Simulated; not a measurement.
# GeF2 (model cell, started as CdI2 type), mode at q = (0.333, 0.333, 0) of 194.9i cm⁻¹, pattern of space group no. 147: energy from the parent against largest atomic shift, fitted and tested on a withheld row

System: GeF2 (model cell, started as CdI2 type), mode at q = (0.333, 0.333, 0) of 194.9i cm⁻¹, pattern of space group no. 147, 3 Ge and 6 F in the cell. Cell as run: a = 4.809, b = 6.127, c = 6.127 Å, angles 60.0, 90.0, 90.0°, 9 atoms. From the study “What GeF2 (model cell, started as CdI2 type) distorts into”.

Method: DFT PBEsol, scalar-relativistic, plane waves, PAW. Settings shared by all rows: cutoff 420 eV. Each path keeps the symmetry of its pattern, so a lower phase may lie along a pattern not tried. The starting cell was built on a prototype and not taken from a measurement, so the phase need not exist.

The table, with one value held back:

```csv
largest atomic shift (Å),energy from the parent (meV/atom)
0,0.00
0.04,-1.41
0.08,?
0.14,-16.32
0.22,-36.89
0.32,-66.10
0.45,-93.78
0.6,-80.69
```

Q: Choose a law, fit it, and give the withheld energy from the parent (largest atomic shift = 0.08 Å).

**Law.** Measured from the parent, where it is zero, the energy is expanded in even powers of the amplitude, as for a mode whose two signs are alike. In symbols, E = c2 u² + c4 u⁴ + c6 u⁶, with energy from the parent in meV/atom.

**Fit.** Least squares on 6 rows gives c2 = -864.566, c4 = 2248.85 and c6 = -1305.43.

```csv
largest atomic shift (Å),computed,fit,computed − fit
0.04,-1.41,-1.378,-0.032
0.14,-16.32,-16.091,-0.229
0.22,-36.89,-36.725,-0.165
0.32,-66.10,-66.352,0.252
0.45,-93.78,-93.698,-0.082
0.6,-80.69,-80.699,0.009
```

The quadratic term is negative, so the parent is unstable along this mode; the fit's minimum lies at u = 0.494 Å, 96 meV/atom down.

**Prediction.** At largest atomic shift = 0.08 Å the law predicts -5.441 meV/atom. The computed value is -5.55 meV/atom, 0.109 below the prediction. The row lies between fitted rows, so this is an interpolation. The miss is smaller than the rms residual of the fit, 0.159.

Wall times in the study that this comes from, which may hold more runs than are used here (PBEsol, GeF2, cutoff 420 eV), all on 4 threads of AMD EPYC 7R13 (Zen 3), shared host:

| run | atoms | k-mesh | q-mesh | runs | wall time |
| --- | --- | --- | --- | --- | --- |
| SCF | 3 | 6×6×4 | – | 1 | 0.48 s |
| cell relaxation | 3 | 9×9×4 | – | 1 | 5.3 s |
| cell relaxation | 3 | 9×9×6 | – | 2 | 3 to 30 s each |
| SCF | 3 | 9×9×6 | – | 1 | 1.3 s |
| DFPT phonons and Raman tensors | 3 | 9×9×6 | – | 1 | 4 min |
| DFPT phonons | 3 | 9×9×6 | 3×3×2 | 1 | 1.8 min |
| SCF | 9 | 6×6×6 | – | 8 | 3 to 5.8 s each |

[Logs are printed without paths, hosts, clocks, repeated set-up lines and the standing remarks that a program may print on its own settings, such as how far it seeks lower states.]

[Hosts, paths, dates, database ids (printed as entryN), source tags and the programs' standing remarks are cut or masked in the printed files.]
